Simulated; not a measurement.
## Stack of Ta2N(OH)2 MXene under Zr2NS2 MXene, unshifted in a perpendicular field

What dipole does a perpendicular field induce in the stack of Ta2N(OH)2 MXene under Zr2NS2 MXene, unshifted? A positive field points along +c.

Method: plane-wave DFT, PBE-D4, built-in PAW, in the first sound run; inputs show where later runs differ.

Report form: the programs' logs are mostly left out.

## 1. Starting point

The cell holds 12 atoms: 2 H, 2 O, 2 Ta, 2 N, 2 S and 2 Zr. Cell: a = 3.186 Å, b = 3.186 Å, c = 62.580 Å, α = 90.0°, β = 90.0°, γ = 120.0°. Regions: layer 1: Ta2N(OH)2 MXene, 7 atoms (2 H, 2 O, 2 Ta and 1 N); layer 2: Zr2NS2 MXene, 5 atoms (2 S, 2 Zr and 1 N). Vacuum lies along c.

## 2. Relaxing the slab

The starting cell is a guess, so the in-plane lattice and the atoms are relaxed first, with the slab cut off from its images along the normal.

The input, input.yaml:

```yaml
crystal:
  lattice:
    - [3.18604, 0.0, 0.0]
    - [-1.59302, 2.7591915775, 0.0]
    - [0.0, 0.0, 62.5801382272]
  atoms:
    - { symbol: H, position: [0.3333333333, 0.6666666667, 0.3739205547] }
    - { symbol: O, position: [0.3333333333, 0.6666666667, 0.3895804754] }
    - { symbol: Ta, position: [0.6666666667, 0.3333333333, 0.4090136566], spin: 1.0 }
    - { symbol: "N", position: [0.0, 0.0, 0.4289035651] }
    - { symbol: Ta, position: [0.3333333333, 0.6666666667, 0.4487934736], spin: 1.0 }
    - { symbol: O, position: [0.6666666667, 0.3333333333, 0.4682266547] }
    - { symbol: H, position: [0.6666666667, 0.3333333333, 0.4838865754] }
    - { symbol: S, position: [0.3333333333, 0.6666666667, 0.5262322792] }
    - { symbol: Zr, position: [0.6666666667, 0.3333333333, 0.5558692375], spin: 1.0 }
    - { symbol: "N", position: [0.0, 0.0, 0.5761558623] }
    - { symbol: Zr, position: [0.3333333333, 0.6666666667, 0.596442487], spin: 1.0 }
    - { symbol: S, position: [0.6666666667, 0.3333333333, 0.6260794453] }
  periodic: [true, true, false]
magnetization:
  spin_polarized: true
kpoints:
  mp_grid: { grid: [12, 12, 1] }
hamiltonian:
  xc: pbe
  dispersion: d4
scf:
  occupations: { method: fermi_dirac, width: 0.05 }
  convergence: { dr2_threshold: 1.0e-09 }
relax:
  f_tol: 0.004
  max_steps: 90
  cell: {}
output:
  write_potential: true
  write_density: true
  volumetric_format: npy
```

Run with:

```bash
dft run input.yaml --threads 4 --pin off --max-ram 12288MiB --backend cpu --events-out ev --progress --plain --runs-dir out
```

Elapsed: 11 min, on 4 threads of Intel Xeon Platinum 8375C at 2.90GHz (Ice Lake), shared host; peak memory 1.9 GiB; 44 min of CPU time.

Relaxation path:

```tsv
step	energy less that of the first step (eV)	largest force component (eV/Å)	volume (Å³)
1	0.0000	3.1753	550.14
2	-1.2575	0.8340	568.26
3	-1.4457	2.0279	604.26
4	-1.6431	0.3959	608.20
5	-1.7707	0.3713	603.83
6	-1.8895	0.2697	601.82
7	-1.9744	0.2565	601.77
8	-1.9854	0.3141	605.14
9	-1.9940	0.1508	604.98
10	-1.9942	0.0328	606.53
11	-1.9946	0.0198	606.16
12	-1.9946	0.0032	606.13
13*	-2.0536	0.0082	606.13
14	-2.0538	0.0094	608.32
15	-2.0535	0.0057	609.03
16	-2.0535	0.0007	609.03
17*	-2.0552	0.0006	609.03
```

Relaxation steps marked * repeat the geometry before them on a plane-wave basis chosen anew for their cell, so energy and pressure can jump there.

The run keeps the 6 symmetry operations that it works with, so distortions that break them were not tested.

```tsv
cell as run	before	after	change
a (Å)	3.186	3.352	+5.2 %
b (Å)	3.186	3.352	+5.2 %
```

The atoms that moved most (Å, along periodic axes as changes of fractional coordinates times the final cell, across vacuum about the mean position):

```tsv
atom	dx	dy	dz	length
S12	0.000	0.000	-1.156	1.156
Ta3	0.000	0.000	0.938	0.938
N10	0.000	0.000	-0.929	0.929
Zr9	0.000	0.000	-0.914	0.914
Zr11	0.000	0.000	-0.905	0.905
H1	0.000	0.000	0.898	0.898
O2	0.000	0.000	0.895	0.895
S8	0.000	0.000	-0.719	0.719
```

Numbers from this step:

* energy at zero smearing: -31983.4512 eV

The lattice constant a goes from 3.186 to 3.352 Å.

## 3. Atoms held, field 0, start network

A sawtooth potential applies the field, turning back in the middle of the vacuum. With the dipole correction the typed value is the field outside the slab. The induced dipole is small, so the SCF threshold is tight.

The cell differs from the one that the last finished run ended in (c 62.580 → 31.726 Å).

The input, input.yaml:

```yaml
crystal:
  lattice:
    - [3.3522518842, 0.0, 0.0]
    - [-1.6761259421, 2.9031352916, 0.0]
    - [0.0, 0.0, 31.7260803549]
  atoms:
    - { symbol: H, position: [0.3333333333, 0.6666666667, 0.283678283] }
    - { symbol: O, position: [0.3333333333, 0.6666666667, 0.314476057] }
    - { symbol: Ta, position: [0.6666666667, 0.3333333333, 0.3541650577] }
    - { symbol: "N", position: [0.0, 0.0, 0.3848347795] }
    - { symbol: Ta, position: [0.3333333333, 0.6666666667, 0.4173611523] }
    - { symbol: O, position: [0.6666666667, 0.3333333333, 0.4533001949] }
    - { symbol: H, position: [0.6666666667, 0.3333333333, 0.484683728] }
    - { symbol: S, position: [0.3333333333, 0.6666666667, 0.5331597796] }
    - { symbol: Zr, position: [0.6666666667, 0.3333333333, 0.5854736452] }
    - { symbol: "N", position: [0.0, 0.0, 0.6250193621] }
    - { symbol: Zr, position: [0.3333333333, 0.6666666667, 0.66576278] }
    - { symbol: S, position: [0.6666666667, 0.3333333333, 0.716321717] }
kpoints:
  mp_grid: { grid: [18, 18, 1] }
  band_path:
    path: [[0, 0, 0], [0.5, 0, 0], [0.33333333, 0.33333333, 0], [0, 0, 0]]
    npoints: 16
hamiltonian:
  xc: pbe
  dispersion: d4
scf:
  occupations: { method: fermi_dirac, width: 0.05 }
  convergence: { dr2_threshold: 1.0e-10 }
efield:
  axis: 3
  dipole_correction: true
  ramp_position: 0.97
  ramp_width: 0.06
  amplitude: 0
output:
  dos: { projected: true, e_range: [-6, 5] }
  bader: true
  write_potential: true
  write_density: true
  volumetric_format: npy
  elf: true
```

The job ended after 66 s (4 threads; peak memory 1.2 GiB; 4.4 min of CPU time).

Numbers from this step:

```
energy at zero smearing        : -31983.4493 eV
work function, upper face      : 5.929 eV
work function, lower face      : 2.243 eV
dipole along the normal        : -0.1982 e·Å
step between the vacuum levels : 3.686 eV
```

Running mean over a fixed 2.8 Å (it still follows the layers) of the planar mean; the ramp of the sawtooth is left out. Electron's electrostatic potential energy less the Fermi level against z:

z (Å), electron's electrostatic potential energy less the Fermi level (eV) and a bar from the least value:
```
        4        2.2 #########################
        5        2.2 #########################
        6        2.1 ########################
        7        1.9 ########################
        8        0.9 #######################
        9       -1.8 ###################
       10       -7.2 ###########
       11      -11.8 ####
       12      -14.6 
       13      -13.3 ##
       14       -9.3 ########
       15       -3.7 ################
       16       -2.6 ##################
       17       -5.4 #############
       18       -9.9 #######
       19      -10.5 ######
       20      -11.4 #####
       21      -10.1 #######
       22       -8.8 ########
       23       -2.1 ##################
       24        2.4 #########################
       25        5.6 ##############################
       26        5.9 ##############################
       27        5.9 ##############################
       28        5.9 ##############################
```

The density of states has structure finer than the step of the table below, so its rows give means over 0.2 eV, whole bins alone (the curve runs from -6 to 1.99 eV). Peaks (eV: height): -5.64: 22.7, -4.95: 14.9, -4.59: 30.0, -4.32: 25.6, -3.88: 13.8, -2.44: 8.62, 1.97: 11.6.

Density of states against energy, zero at the Fermi level; means over each step:

```tsv
energy (eV)	density of states (states/eV a cell)
-5.8	8.05
-5.6	10.1
-5.4	3.01
-5.2	2.25
-5.0	6.68
-4.8	0.478
-4.6	11.0
-4.4	6.18
-4.2	1.86
-4.0	2.96
-3.8	5.23
-3.6	3.95
-3.4	4.52
-3.2	4.96
-3.0	4.34
-2.8	4.21
-2.6	5.54
-2.4	7.25
-2.2	5.47
-2.0	3.87
-1.8	4.05
-1.6	4.22
-1.4	3.52
-1.2	3.10
-1.0	2.81
-0.8	2.07
-0.6	2.39
-0.4	2.48
-0.2	3.38
0.0	4.38
0.2	4.31
0.4	4.65
0.6	3.08
0.8	2.56
1.0	2.80
1.2	2.79
1.4	4.43
1.6	5.91
1.8	6.76
```

Projected DOS per atom over height of the atomic layer and energy from the Fermi level. Layers: H O Ta N Ta O H S Zr N Zr S from below.

Ten even steps from '0' (0.00 states/eV) to '9' (2.63 states/eV), each cell a mean:
```
007070003130
004030003020
001010002010
001000002010
005140001010
003040001010
002010001010
001010001001
002020001012
002020000015
001010021015
002010051015
003020051026
001010041014
001010061112
000000041124
000000021114
000000042720
000000023920
000000033721
010302001410
041817011210
```
Columns: height of the atomic layer (Å) from 9 to 22.7 (not evenly spaced); rows upwards: energy from the Fermi level (eV) from -5.96 to 1.96.

The electronic bands at the labelled points (eV, zero at the Fermi level):

```tsv
point	band 40	band 41	band 42	band 43	band 44	band 45	band 46	band 47
Γ	-1.69	-0.73	-0.60	-0.60	-0.12	0.27	0.50	0.50
halfway	-1.99	-1.32	-1.04	-0.70	-0.16	0.58	1.29	1.55
M	-2.20	-1.44	-1.33	0.27	0.43	1.30	1.47	1.93
halfway	-2.64	-2.10	-0.32	-0.31	-0.18	1.91	2.06	2.28
K	-2.56	-1.43	-1.25	-0.88	1.23	1.41	1.63	2.05
halfway	-2.32	-1.70	-1.62	0.06	0.43	0.58	0.82	1.41
Γ	-1.69	-0.73	-0.60	-0.60	-0.12	0.27	0.50	0.50
```

ELF in the ca plane at fractional y = 0.333, with atoms of Ta and O and H and Zr and S within 0.2 Å of it. It is the smooth field of the valence electrons, not physical close to the nuclei.

Ten even steps from '0' (0.00) to '9' (0.95), each cell a mean:
```
00000001111000001112453232114774201455324652
00000001111000000125766323137877741122157776
00000011211000001137416532137558982010176257
00000011111000000136646532137768961111167577
00000001111000001113665232116876421243236774
00000001111000012321222332112442003566522321
00000001111000123552113432221110025788742124
00000001111000124552124532232100026788752125
00000001111000012431112432111221014777631112
```
Columns run along c (16.0 Å, from fractional 0.12 to 0.62 of the cell), rows up along a (3.4 Å). Atoms in or near the plane, at fractional coordinates: Ta at (0.35, 0.67), O at (0.45, 0.67), H at (0.48, 0.67), Zr at (0.59, 0.67).

Electrostatic potential energy in the ca plane at fractional y = 0.333, with atoms of Ta and O and H and Zr and S within 0.2 Å of it. With pseudopotentials it is smooth inside the atoms' cores, unlike the true potential.

Ten even steps from '0' (-58 eV) to '9' (7 eV), each cell a mean:
```
99999999997656789888889999999986557899988987
99999999985202589998546789999862004799999864
99999999974000379996213348999850002689999844
99999999985000479997324569999851003789999853
99999999986434689998768999999974236899999875
99999999998777888888999999999988778999888898
99999999999999988777899999998999999998877899
99999999999999987667899999988999999998777899
99999999999888888778999999999998889998878899
```
Columns run along c (16.0 Å, from fractional 0.22 to 0.72 of the cell; values clipped at the 3rd and 97th percentile), rows up along a (3.4 Å). Atoms in or near the plane, at fractional coordinates: Ta at (0.35, 0.67), O at (0.45, 0.67), H at (0.48, 0.67), Zr at (0.59, 0.67), S at (0.72, 0.67).

Valence density in the ca plane at fractional y = 0.333, with atoms of Ta and O and H and Zr and S within 0.2 Å of it. It is the smooth field of the valence electrons, not physical close to the nuclei.

Values in e/Å³, 5 rows by 16 columns, each cell a mean:
```
0.0 0.0 0.0 0.0 0.0 0.0 0.2 2.0 1.0 0.3 1.1 0.8 0.1 0.2 1.1 1.6
0.0 0.0 0.0 0.0 0.0 0.0 0.4 3.8 2.2 0.2 3.6 3.0 0.3 0.1 2.4 3.1
0.0 0.0 0.0 0.0 0.0 0.0 0.2 2.1 1.1 0.3 1.2 0.9 0.1 0.2 1.2 1.7
0.0 0.0 0.0 0.0 0.0 0.1 0.3 0.3 0.4 0.5 0.3 0.1 0.2 0.4 0.3 0.3
0.0 0.0 0.0 0.0 0.0 0.1 0.3 0.2 0.5 0.5 0.3 0.1 0.2 0.4 0.3 0.3
```
Columns run along c (16.0 Å, from fractional 0.12 to 0.62 of the cell), rows up along a (3.4 Å). Atoms in or near the plane, at fractional coordinates: Ta at (0.35, 0.67), O at (0.45, 0.67), H at (0.48, 0.67), Zr at (0.59, 0.67).

The work function of the upper face is 5.93 eV.

## 4. Single point, field 0.05 V/Å

input.yaml: that of step 3 with these lines changed.

```diff
@@ -34,6 +34,4 @@
   ramp_width: 0.06
-  amplitude: 0
+  amplitude: 0.05
 output:
-  dos: { projected: true, e_range: [-6, 5] }
-  bader: true
   write_potential: true
@@ -41,2 +39 @@
   volumetric_format: npy
-  elf: true
```

The job ended after 62 s (4 threads; peak memory 1.2 GiB).

The dipole is -0.152 e·Å, 0.0463 e·Å from its value without field.

## 5. Single point, field -0.05 V/Å

input.yaml: that of step 4 with these lines changed.

```diff
@@ -34,3 +34,3 @@
   ramp_width: 0.06
-  amplitude: 0.05
+  amplitude: -0.05
 output:
```

Elapsed: 59 s, on 4 threads; peak memory 1.2 GiB.

The dipole is -0.244 e·Å, -0.0461 e·Å from its value without field.

## 6. Atoms held, field 0.1 V/Å

input.yaml: that of step 5 with these lines changed.

```diff
@@ -32,5 +32,5 @@
   dipole_correction: true
-  ramp_position: 0.97
-  ramp_width: 0.06
-  amplitude: -0.05
+  ramp_position: 0.9606
+  ramp_width: 0.1021
+  amplitude: 0.1
 output:
```

Elapsed: 63 s, on 4 threads; peak memory 1.2 GiB.

The dipole is -0.105 e·Å, 0.0929 e·Å from its value without field.

## 7. Single point, field 0.2 V/Å

input.yaml: that of step 6 with these lines changed.

```diff
@@ -34,3 +34,3 @@
   ramp_width: 0.1021
-  amplitude: 0.1
+  amplitude: 0.2
 output:
```

The job ended after 75 s (4 threads; peak memory 1.2 GiB; 4.9 min of CPU time).

The dipole is -0.0111 e·Å, 0.187 e·Å from its value without field.

## 8. Single point, field 0.3 V/Å

input.yaml: that of step 7 with these lines changed.

```diff
@@ -32,6 +32,8 @@
   dipole_correction: true
-  ramp_position: 0.9606
-  ramp_width: 0.1021
-  amplitude: 0.2
+  ramp_position: 0.9583
+  ramp_width: 0.1067
+  amplitude: 0.3
 output:
+  dos: { projected: true, e_range: [-6, 5] }
+  bader: true
   write_potential: true
@@ -39 +41,2 @@
   volumetric_format: npy
+  elf: true
```

It took 2.6 min on 4 threads; peak memory 1.2 GiB.

The dipole is 0.0845 e·Å, 0.283 e·Å from its value without field.

## 9. Response, atoms held

This step: plane-wave DFT, PBE-D4, built-in PAW; response to a field along the normal, atoms held.

The dipoles give the slope, and the difference of two potentials shows where the field is screened.

Numbers from this step:

```
equivalent conductor thickness p/(ε₀AE) : 17.23 Å
distance between the outer atoms        : 13.73 Å
```

The dipole of the cell by applied field:

```tsv
applied field (V/Å)	dipole of the cell (e·Å)
-0.050	-0.244
0.000	-0.198
0.050	-0.152
0.100	-0.105
0.200	-0.0111
0.300	0.0845
```

Local field over the applied field, running mean. From the potentials at -0.05 and 0.05 V/Å; running mean over 2.5 Å. The local field over applied field by z:

z (Å), local field over applied field and a bar from the least value:
```
        5      0.916 ############################
        6      0.764 ########################
        7      0.464 ################
        8      0.097 ######
        9     -0.111 
       10     -0.108 
       11     -0.046 ##
       12     -0.013 ###
       13      0.006 ###
       14      0.005 ###
       15     -0.001 ###
       16      0.000 ###
       17      0.002 ###
       18      0.001 ###
       19      0.006 ###
       20      0.030 ####
       21      0.038 ####
       22      0.059 #####
       23      0.248 ##########
       24      0.605 ###################
       25      0.901 ###########################
       26      0.988 ##############################
       27      0.999 ##############################
```

(Continued in part 2 of 2.)

[Logs are printed without paths, hosts, clocks, repeated set-up lines and the standing remarks that a program may print on its own settings, such as how far it seeks lower states.]

[Hosts, paths, dates, database ids (printed as entryN), source tags and the programs' standing remarks are cut or masked in the printed files.]

[Maps of the electrostatic potential energy from the program leave out the sawtooth potential of an applied field or a dipole correction, so their vacuum need not be flat; planar profiles and work functions include it.]

[The density of states shown here was stored with 400 of the rows of the run's finer table, so its peaks can read low, often by over a quarter, or be missed, and its means over a window can be off by a tenth or more.]
